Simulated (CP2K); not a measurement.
## NEXAFS of 3-ethynylpyridine from linear-response TDDFT

Where do the core excitations of 3-ethynylpyridine lie (N K edge), and which settings decide that?

Main program and level: CP2K 2026.2; linear-response TDDFT with core-valence separation, all-electron GAPW.

## (1) The starting structure

Bond lengths: C1–C2 1.201 Å, C2–C3 1.429 Å, C3–C4 1.393 Å, C4–C5 1.394 Å, C5–C6 1.386 Å, C6–N7 1.351 Å, C3–C8 1.389 Å, N7–C8 1.356 Å, C1–H9 1.065 Å, C4–H10 1.087 Å, C5–H11 1.084 Å, C6–H12 1.086 Å, C8–H13 1.087 Å. Angles: C1–C2–C3 180.0°, C2–C1–H9 180.0°, C2–C3–C4 120.9°, C2–C3–C8 121.1°, C4–C3–C8 117.9°, C3–C4–C5 119.4°, C3–C4–H10 120.7°, C5–C4–H10 119.9°, C4–C5–C6 118.4°, C4–C5–H11 121.0°, C6–C5–H11 120.6°, C5–C6–N7 123.8°, C5–C6–H12 121.0°, N7–C6–H12 115.2°.

## (2) Relaxing the start structure

The start structure is a rough guess, built from the bonding pattern.

Input file run.inp:

```
&GLOBAL
  PROJECT mol
  RUN_TYPE GEO_OPT
  PRINT_LEVEL LOW
  PREFERRED_DIAG_LIBRARY SCALAPACK
&END GLOBAL
&MOTION
  &GEO_OPT
    OPTIMIZER BFGS
    MAX_ITER 60
    MAX_FORCE 6.0E-4
    MAX_DR 6.0E-3
    RMS_DR 3.0E-3
  &END GEO_OPT
&END MOTION
&FORCE_EVAL
  &DFT
    BASIS_SET_FILE_NAME BASIS_MOLOPT_UZH
    POTENTIAL_FILE_NAME POTENTIAL_UZH
    CHARGE 0
    &MGRID
      CUTOFF 320
      REL_CUTOFF 40
    &END MGRID
    &SCF
      EPS_SCF 1.0E-6
      MAX_SCF 60
    &END SCF
    &XC
      &XC_FUNCTIONAL PBE
      &END XC_FUNCTIONAL
    &END XC
  &END DFT
  &SUBSYS
    &CELL
      ABC 15 15 15
      PERIODIC XYZ
    &END CELL
    &TOPOLOGY
      &CENTER_COORDINATES
      &END CENTER_COORDINATES
    &END TOPOLOGY
    &COORD
      C     3.140900    0.177800   -0.642000
      C     1.969500    0.156000   -0.378600
      C     0.575700    0.129200   -0.065500
      C    -0.225200   -0.941400   -0.455600
      C    -1.580900   -0.934400   -0.133200
      C    -2.085200    0.148700    0.570300
      N    -1.337400    1.202800    0.964000
      C    -0.022500    1.167900    0.636100
      H     4.180100    0.197300   -0.875700
      H     0.196800   -1.777600   -1.006400
      H    -2.228300   -1.754100   -0.423900
      H    -3.135400    0.198500    0.844000
      H     0.551800    2.029200    0.966400
    &END COORD
    &KIND C
      BASIS_SET TZV2P-MOLOPT-PBE-GTH-q4
      POTENTIAL GTH-PBE-q4
    &END KIND
    &KIND N
      BASIS_SET TZV2P-MOLOPT-PBE-GTH-q5
      POTENTIAL GTH-PBE-q5
    &END KIND
    &KIND H
      BASIS_SET TZV2P-MOLOPT-PBE-GTH-q1
      POTENTIAL GTH-PBE-q1
    &END KIND
  &END SUBSYS
&END FORCE_EVAL
```

Launch:

```console
OMP_NUM_THREADS=2 cp2k.psmp -i run.inp -o run.out
```

Numbers of over 12 decimals in the logs are rounded to 6 here.

What it wrote:

```text
 [... set-up and first SCF ...]
    20 DIIS/Diag.  0.55E-06    2.1     0.00000090       -52.6392691556 -1.36E-12
  *** SCF run converged in    20 steps ***
  Electronic density on regular grids:        -37.9999999995        0.0000000005
  Core density on regular grids:               37.9999999971       -0.0000000029
  Total charge density on r-space grids:       -0.0000000025
  Total charge density g-space grids:          -0.0000000025
  Overlap energy of the core charge distribution:               1.8358e-05
[...]
Total charge density on r-space grids:       -0.0000000026
  Total charge density g-space grids:          -0.0000000026
  Overlap energy of the core charge distribution:               1.41674e-05
  Self energy of the core charge distribution:               -125.201044
  Core Hamiltonian energy:                                     38.707073
  Hartree energy:                                              50.211091
  Exchange-correlation energy:                                -16.357856
  Total energy:                                               -52.640722
 ENERGY| Total FORCE_EVAL ( QS ) energy [hartree]            -52.640722
```

It took 3.4 min on 2 threads of Arm Neoverse V1, shared host; peak memory 1.6 GiB; 5.7 min of CPU time.

The optimisation converged. Bond lengths (Å): C1–C2 1.215, C2–C3 1.423, C3–C4 1.408, C3–C8 1.414, C4–C5 1.392, C5–C6 1.399, C6–N7 1.347, N7–C8 1.339, C–H 1.070 to 1.093.

## (3) N K edge, PBEh(45%), aug-cc-pVDZ

One atom of each bonding pattern is excited: N7 (bonded to 2 C).

Input file run.inp:

```
&GLOBAL
  PROJECT mol
  RUN_TYPE ENERGY
  PRINT_LEVEL LOW
  PREFERRED_DIAG_LIBRARY SCALAPACK
&END GLOBAL
&FORCE_EVAL
  &DFT
    BASIS_SET_FILE_NAME EMSL_BASIS_SETS
    POTENTIAL_FILE_NAME POTENTIAL
    AUTO_BASIS RI_XAS MEDIUM
    CHARGE 0
    &MGRID
      CUTOFF 300
      REL_CUTOFF 50
      NGRIDS 5
    &END MGRID
    &QS
      METHOD GAPW
    &END QS
    &POISSON
      PERIODIC NONE
      PSOLVER WAVELET
    &END POISSON
    &SCF
      SCF_GUESS ATOMIC
      EPS_SCF 1.0E-07
      MAX_SCF 60
    &END SCF
    &XC
      &XC_FUNCTIONAL
        &HYB_GGA_XC_PBEH
          _BETA 0.45
        &END HYB_GGA_XC_PBEH
      &END XC_FUNCTIONAL
      &HF
        FRACTION 0.45
        &MEMORY
          MAX_MEMORY 4800
        &END MEMORY
      &END HF
    &END XC
    &XAS_TDP
      &DONOR_STATES
        DEFINE_EXCITED BY_INDEX
        ATOM_LIST 7
        STATE_TYPES 1s
        N_SEARCH 8
        LOCALIZE
      &END DONOR_STATES
      TAMM_DANCOFF T
      N_EXCITED 30
      GRID N 150 200
      &KERNEL
        RI_REGION 3
        &XC_FUNCTIONAL
          &HYB_GGA_XC_PBEH
            _BETA 0.45
          &END HYB_GGA_XC_PBEH
        &END XC_FUNCTIONAL
        &EXACT_EXCHANGE
          FRACTION 0.45
        &END EXACT_EXCHANGE
      &END KERNEL
    &END XAS_TDP
    &LOCALIZE
    &END LOCALIZE
  &END DFT
  &SUBSYS
    &CELL
      ABC 16 16 16
      PERIODIC NONE
    &END CELL
    &TOPOLOGY
      &CENTER_COORDINATES
      &END CENTER_COORDINATES
    &END TOPOLOGY
    &COORD
      C     3.152750    0.182279   -0.647486
      C     1.968158    0.158062   -0.379100
      C     0.579009    0.123405   -0.070311
      C    -0.232757   -0.958145   -0.462144
      C    -1.584639   -0.934757   -0.132574
      C    -2.088349    0.158658    0.579726
      N    -1.334240    1.205107    0.968432
      C    -0.035243    1.176215    0.645751
      H     4.196332    0.198932   -0.881140
      H     0.203455   -1.789143   -1.014754
      H    -2.242736   -1.754107   -0.421163
      H    -3.146282    0.202099    0.849959
      H     0.564543    2.031395    0.964804
    &END COORD
    &KIND C
      BASIS_SET aug-cc-pVDZ
      POTENTIAL ALL
    &END KIND
    &KIND N
      BASIS_SET aug-cc-pVDZ
      POTENTIAL ALL
    &END KIND
    &KIND H
      BASIS_SET aug-cc-pVDZ
      POTENTIAL ALL
    &END KIND
  &END SUBSYS
&END FORCE_EVAL
```

What it wrote:

```text
[banner, memory and clock lines left out]
 [... set-up lines ...]
 [... banner ...]
 TOTAL NUMBERS AND MAXIMUM NUMBERS
  Total number of            - Atomic kinds:                                   3
                             - Atoms:                                         13
                             - Shell sets:                                    89
                             - Shells:                                        97
                             - Primitive Cartesian functions:                171
                             - Cartesian basis functions:                    245
                             - Spherical basis functions:                    229
  Maximum angular momentum of the orbital basis functions:                     2
 SCF PARAMETERS         Density guess:                                    ATOMIC
                        max_scf:                                              60
                        max_scf_history:                                       0
                        max_diis:                                              4
                        eps_scf:                                        1.00E-07
                        eps_scf_history:                                0.00E+00
                        eps_diis:                                       1.00E-01
                        eps_eigval:                                     1.00E-05
                        level_shift [a.u.]:                             0.000000
                        Mixing method:                           DIRECT_P_MIXING
                        No outer SCF
 Extrapolation method: initial_guess
 Number of electrons:                                                         54
 Number of occupied orbitals:                                                 27
 Number of molecular orbitals:                                                27
 Number of orbital functions:                                                229
 Number of independent orbital functions:                                    229
 SCF WAVEFUNCTION OPTIMIZATION
  Step     Update method      Time    Convergence         Total energy    Change
     1 P_Mix/Diag. 0.40E+00   30.5     7.24509307      -326.5212489784 -3.27E+02
     2 P_Mix/Diag. 0.40E+00    7.1     3.94844871      -325.2729971144  1.25E+00
     3 P_Mix/Diag. 0.40E+00    7.0     2.32920426      -324.6980738630  5.75E-01
     4 P_Mix/Diag. 0.40E+00    7.2     1.42606928      -324.4197144303  2.78E-01
     5 P_Mix/Diag. 0.40E+00    7.2     0.89540060      -324.2775520317  1.42E-01
     6 P_Mix/Diag. 0.40E+00    7.6     0.56949603      -324.2014916088  7.61E-02
     7 P_Mix/Diag. 0.40E+00    7.3     0.36534207      -324.1592949210  4.22E-02
     8 P_Mix/Diag. 0.40E+00    7.2     0.23570698      -324.1352632311  2.40E-02
     9 P_Mix/Diag. 0.40E+00    7.1     0.15272285      -324.1213280686  1.39E-02
    10 P_Mix/Diag. 0.40E+00    7.1     0.09930181      -324.1131502548  8.18E-03
    11 DIIS/Diag.  0.55E-03    7.2     0.07545882      -324.1083135655  4.84E-03
    12 DIIS/Diag.  0.22E-04    7.1     0.00021633      -324.1011696056  7.14E-03
    13 DIIS/Diag.  0.62E-05    6.9     0.00003990      -324.1011696072 -1.65E-09
    14 DIIS/Diag.  0.36E-05    7.1     0.00001586      -324.1011696073 -7.30E-11
    15 DIIS/Diag.  0.21E-05    7.1     0.00000547      -324.1011696073 -1.60E-11
    16 DIIS/Diag.  0.21E-05    6.9     0.00000395      -324.1011696073 -6.25E-13
    17 DIIS/Diag.  0.23E-06    7.1     0.00000053      -324.1011696073 -2.05E-12
    18 DIIS/Diag.  0.14E-06    7.1     0.00000013      -324.1011696073 -1.71E-13
    19 DIIS/Diag.  0.23E-07    6.9     0.00000004      -324.1011696073 -5.12E-13
  *** SCF run converged in    19 steps ***
  Electronic density on regular grids:        -39.1026355369       14.8973644631
  Core density on regular grids:               54.0000000000       -0.0000000000
  Hard and soft densities (Lebedev):         -319.1670612714     -304.2696962692
  Total Rho_soft + Rho1_hard - Rho1_soft      -54.0000005390
  Total charge density (r-space):              -0.0000005391
  Total Rho_soft + Rho0_soft (g-space):        -0.0000006125
  Overlap energy of the core charge distribution:               6.16599e-05
  Self energy of the core charge distribution:               -258.641173
  Core Hamiltonian energy:                                    -56.691274
  Hartree energy:                                             102.955227
  Exchange-correlation energy:                                -10.079256
  Hartree-Fock Exchange energy:                               -20.051014
  GAPW| Exc from hard and soft atomic rho1:                   -16.142879
  GAPW| local Eh = 1 center integrals:                        -65.450863
  Total energy:                                              -324.101170
  !===========================================================================!
  !                              XAS TDP                                      !
  !    Starting TDDFPT driven X-rays absorption spectroscopy calculations     !
  !===========================================================================!
  # Create and initialize the XAS_TDP environment
 LOCALIZE| The spread relative to a set of orbitals is computed
 LOCALIZE| Orbitals to be localized: Those with index between          1 and        8
 LOCALIZE| Spread defined by the Berry phase operator
 LOCALIZE| Optimal unitary transformation generated by Jacobi algorithm
  XAS_TDP| Reference calculation: Restricted Closed-Shell Kohn-Sham
  XAS_TDP| Tamm-Dancoff Approximation (TDA): On
  XAS_TDP| Transition Dipole Representation: VELOCITY
  XAS_TDP| EPS_PGF_XAS: 1.0E-05 (= EPS_PGF_ORB)
  XAS_TDP| EPS_FILTER: 1.0E-10
  XAS_TDP| Radial Grid(s) Info: Kind,  na,  nr
                                   N, 150, 200
  XAS_TDP| RI Region's Radius:  3.00 Ang
  XAS_TDP| XC Kernel Functional(s) used for the kernel:
 [... set-up lines ...]
  XAS_TDP| Exact Exchange Kernel: Yes
  EXACT_EXCHANGE| Scale: 0.450
  EXACT_EXCHANGE| Potential : Coulomb
  EXACT_EXCHANGE| EPS_SCREENING: 1.0E-08
  XAS_TDP| Overlap matrix occupation:  1.00
  # Localizing core orbitals for better identification
    Spread Functional     sum_in -w_i ln(|z_in|^2)    sum_in w_i(1-|z_in|^2)
                          sum_in w_i(1-|z_in|^2)/n
    Initial Spread (Berry) :                 1.1367896910        1.1348748859
                                             0.1418593607
    Localization by iterative Jacobi rotation
    Localization  for spin   1 converged in      2 iterations
    Spread Functional     sum_in -w_i ln(|z_in|^2)    sum_in w_i(1-|z_in|^2)
                          sum_in w_i(1-|z_in|^2)/n
    Total Spread (Berry) :                   0.7601625233        0.7596381044
                                             0.0949547631
  # Diagonalize localized MOs wrt the KS matrix in the subspace of each excited
    atom for better donor state identification.
  # Assign the relevant subset of the    8  lowest energy MOs to excited atoms
                    Associated    Associated        Distance to   MO spread (Ang^2)
  Spin  MO index    atom index     atom kind    MO center (Ang)   -w_i ln(|z_ij|^2)
     1         1             7             N          1.829E-04           1.985E-02
  # Integrating the xc kernel on the atomic grids ...
      Excited atom, natoms in RI_REGION:
                 7                    8
  # Computing the RI 3-center Coulomb integrals ...
  # Computing the RI 3-center Exchange integrals for batch    1(/   1) of 1 atoms of kind: N
  # Start of calculations for donor state of type 1s for atom   7 of kind N
    The following localized MO(s) have been associated with the donor state(s)
    based on the overlap with the components of a minimal STO basis:
                                             Spin   MO index     overlap(sum)
                                                1          1          0.99152
    The next best overlap for spin 1 is 0.00000 for MO with index    1
    Mulliken population analysis retricted to the associated MO(s) yields:
                                                  Spin  MO index     charge
                                                     1         1      0.991
    Calculations done:
    First singlet XAS excitation energy (eV):                394.834770
  !===========================================================================!
  !     End of TDDFPT driven X-rays absorption spectroscopy calculations      !
  !===========================================================================!
 ENERGY| Total FORCE_EVAL ( QS ) energy [hartree]           -324.101170
```

It took 2.8 min on 2 threads; peak memory 3.5 GiB.

229 basis functions. The leading line of an atom is its first one with 35 % of the strongest within 2.5 eV of its lowest line over the strength cut. The first lines with a strength over 0.0015, states within 0.01 eV together:

```tsv
atom	energy (eV)	states	strength, one atom
N7 (bonded to 2 C)	394.83	1	0.0518
	400.49	2	0.0069
	402.12	1	0.0046
	402.36	1	0.0024
	402.45	1	0.0029
	403.05	1	0.0021
	403.35	1	0.0037
```

On this uncorrected scale the thresholds (GW2X ionisation energy less its shift, from the run below) lie at N7 400.9 eV; lines above them are discretised continuum.

Broadened with Gaussians of full width 0.5 eV, alike atoms added (oscillator strength per eV; rows of zeros left out):

```tsv
E (eV)	sum
394.25	0.002
394.50	0.028
394.75	0.089
395.00	0.072
395.25	0.015
395.50	0.001
399.75	0.001
400.00	0.003
400.25	0.009
400.50	0.016
400.75	0.011
401.00	0.004
401.25	0.001
401.50	0.001
401.75	0.003
402.00	0.011
402.25	0.016
402.50	0.013
402.75	0.007
403.00	0.008
403.25	0.012
403.50	0.012
403.75	0.010
404.00	0.011
```

## (4) GW2X correction, N K edge

Changed: GW2X switched on. The orbitals of the earlier run with this functional and basis are copied in, so most of the SCF is skipped.

run.inp, as its differences from that of step 3:

```diff
@@ -25,3 +25,3 @@
     &SCF
-      SCF_GUESS ATOMIC
+      SCF_GUESS RESTART
       EPS_SCF 1.0E-07
@@ -64,2 +64,4 @@
       &END KERNEL
+      &GW2X
+      &END GW2X
     &END XAS_TDP
```

What it wrote:

```text
 [... SCF ...]
 Total energy:                                              -324.101170
 [...]
  # Start of calculations for donor state of type 1s for atom   7 of kind N
    The following localized MO(s) have been associated with the donor state(s)
    based on the overlap with the components of a minimal STO basis:
                                             Spin   MO index     overlap(sum)
                                                1          1          0.99152
    The next best overlap for spin 1 is 0.00000 for MO with index    1
    Mulliken population analysis retricted to the associated MO(s) yields:
                                                  Spin  MO index     charge
                                                     1         1      0.991
    - GW2X correction for donor MO with spin  1 and MO index    1:
                             iteration                convergence (eV)
                                     1                       13.801340
                                     2                        4.064403
                                     3                        0.115119
                                     4                        0.000075
      Final GW2X shift for this donor MO (eV):   4.806821
    Calculations done:
    First singlet XAS excitation energy (eV):                399.641591
    Ionization potentials for XPS (GW2X):                    405.660307
  !===========================================================================!
  !     End of TDDFPT driven X-rays absorption spectroscopy calculations      !
  !===========================================================================!
 ENERGY| Total FORCE_EVAL ( QS ) energy [hartree]           -322.385831
```

It took 44 s on 2 threads; peak memory 3.6 GiB; 78 s of CPU time.

The closing ENERGY line (-322.386 Ha) differs from the SCF total energy (-324.101 Ha); it is printed after the GW2X step and isn't used here.

Against PBEh(45%) in aug-cc-pVDZ, the leading line moves by +4.81 eV, to 399.64 eV.

```tsv
atom	GW2X shift (eV)	core ionisation energy (eV)	leading line (eV)	term value (eV)
N7	4.81	405.66	399.64	6.02
```

## (5) Another functional, N K edge

Changed: functional from PBEh(45%) to PBE0.

run.inp, as its differences from that of step 3:

```diff
@@ -32,3 +32,2 @@
         &HYB_GGA_XC_PBEH
-          _BETA 0.45
         &END HYB_GGA_XC_PBEH
@@ -36,3 +35,3 @@
       &HF
-        FRACTION 0.45
+        FRACTION 0.25
         &MEMORY
@@ -57,3 +56,2 @@
           &HYB_GGA_XC_PBEH
-            _BETA 0.45
           &END HYB_GGA_XC_PBEH
@@ -61,3 +59,3 @@
         &EXACT_EXCHANGE
-          FRACTION 0.45
+          FRACTION 0.25
         &END EXACT_EXCHANGE
```

What it wrote:

```text
 [... SCF ...]
 Total energy:                                              -324.079117
 [...]
  # Start of calculations for donor state of type 1s for atom   7 of kind N
    The following localized MO(s) have been associated with the donor state(s)
    based on the overlap with the components of a minimal STO basis:
                                             Spin   MO index     overlap(sum)
                                                1          1          0.98959
    The next best overlap for spin 1 is 0.00000 for MO with index    1
    Mulliken population analysis retricted to the associated MO(s) yields:
                                                  Spin  MO index     charge
                                                     1         1      0.989
    Calculations done:
    First singlet XAS excitation energy (eV):                388.202599
  !===========================================================================!
  !     End of TDDFPT driven X-rays absorption spectroscopy calculations      !
  !===========================================================================!
 ENERGY| Total FORCE_EVAL ( QS ) energy [hartree]           -324.079117
```

Wall time 2.8 min (2 threads); peak memory 3.5 GiB.

Against PBEh(45%) in aug-cc-pVDZ, the leading line moves by -6.63 eV, to 388.20 eV; the strength of N7's goes from 0.0518 to 0.0385. The next line of N7 over the strength cut lies 3.72 eV higher, against 5.66.

(Part 1 of 2 ends here.)

[Banner, clock and machine lines of the logs are left out without a mark of their own.]

[Logs are printed without paths, hosts, clocks, repeated set-up lines and the standing remarks that a program may print on its own settings, such as how far it seeks lower states.]

[Hosts, paths, dates, database ids (printed as entryN), source tags and the programs' standing remarks are cut or masked in the printed files.]
